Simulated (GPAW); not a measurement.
### Work function of TiGe2N4 monolayer at several levels

The cell holds 7 atoms: 4 N, 2 Ge and 1 Ti. Cell: a = 3.022 Å, b = 3.022 Å, c = 25.407 Å, α = 90.0°, β = 90.0°, γ = 120.0°. Vacuum lies along c.

```xyz
7
Lattice="3.0221 0.0000 0.0000 -1.5111 2.6172 0.0000 0.0000 0.0000 25.4067" Properties=species:S:1:pos:R:3
N     0.0000    0.0000    9.0000
Ge    0.0000    1.7448    9.6544
N     0.0000    1.7448   11.5469
Ti    0.0000    0.0000   12.7033
N     0.0000    1.7448   13.8598
Ge    0.0000    1.7448   15.7523
N     0.0000    0.0000   16.4067
```

| Item | Value |
| --- | --- |
| method | GPAW, PAW setups; slab in vacuum (and 2 further levels or steps) |
| program | GPAW 26.7.0 |
| settings of one run | mode pw, cutoff 500 eV, PBE, k mesh (12, 12), fermi-dirac smearing, smearing width 0.05 eV, nbands 200, dipole on, probe 6.8 Å, vac 9 Å |
| cost | 9 runs, 27 min in all on 1 thread of Intel Xeon Platinum 8375C at 2.90GHz (Ice Lake), shared host (the runs of this entry) |
| notes | Work functions of a gapped slab move with the place of the Fermi level in the gap; over the runs without a planted fault the highest filled level on the mesh lies 6.89 (RPBE) to 7.55 eV (vdW-DF2) under the upper vacuum level. The layer’s cell and atoms come from the relaxation; spin-orbit coupling and temperature are left out. |
| work function, both faces (Fermi level placed in the gap by the smearing) | 6.38 eV |
| ionisation energy from the upper face (highest filled level on the mesh) | 7.03 eV |
| electron affinity from the upper face (lowest empty Kohn-Sham level on the mesh) | 5.68 eV |
| dipole along the normal | 0.0014 e Å, near the numerical noise |

With plane waves and PBE the ionisation energy from the upper face is 7.03 eV and the Kohn-Sham electron affinity 5.68 eV. The levels nearest the Fermi level on the mesh lie 1.34 eV apart, so the slab is gapped there: the smearing puts the Fermi level inside the gap, and from either face the ionisation energy is the work function plus 0.65 eV. Both are Kohn-Sham levels on the mesh, and semilocal gaps are too small, so the affinity tends to come out too large and the ionisation energy too small.

[Logs are printed without paths, hosts, clocks, repeated set-up lines and the standing remarks that a program may print on its own settings, such as how far it seeks lower states.]

[Hosts, paths, dates, database ids (printed as entryN), source tags and the programs' standing remarks are cut or masked in the printed files.]
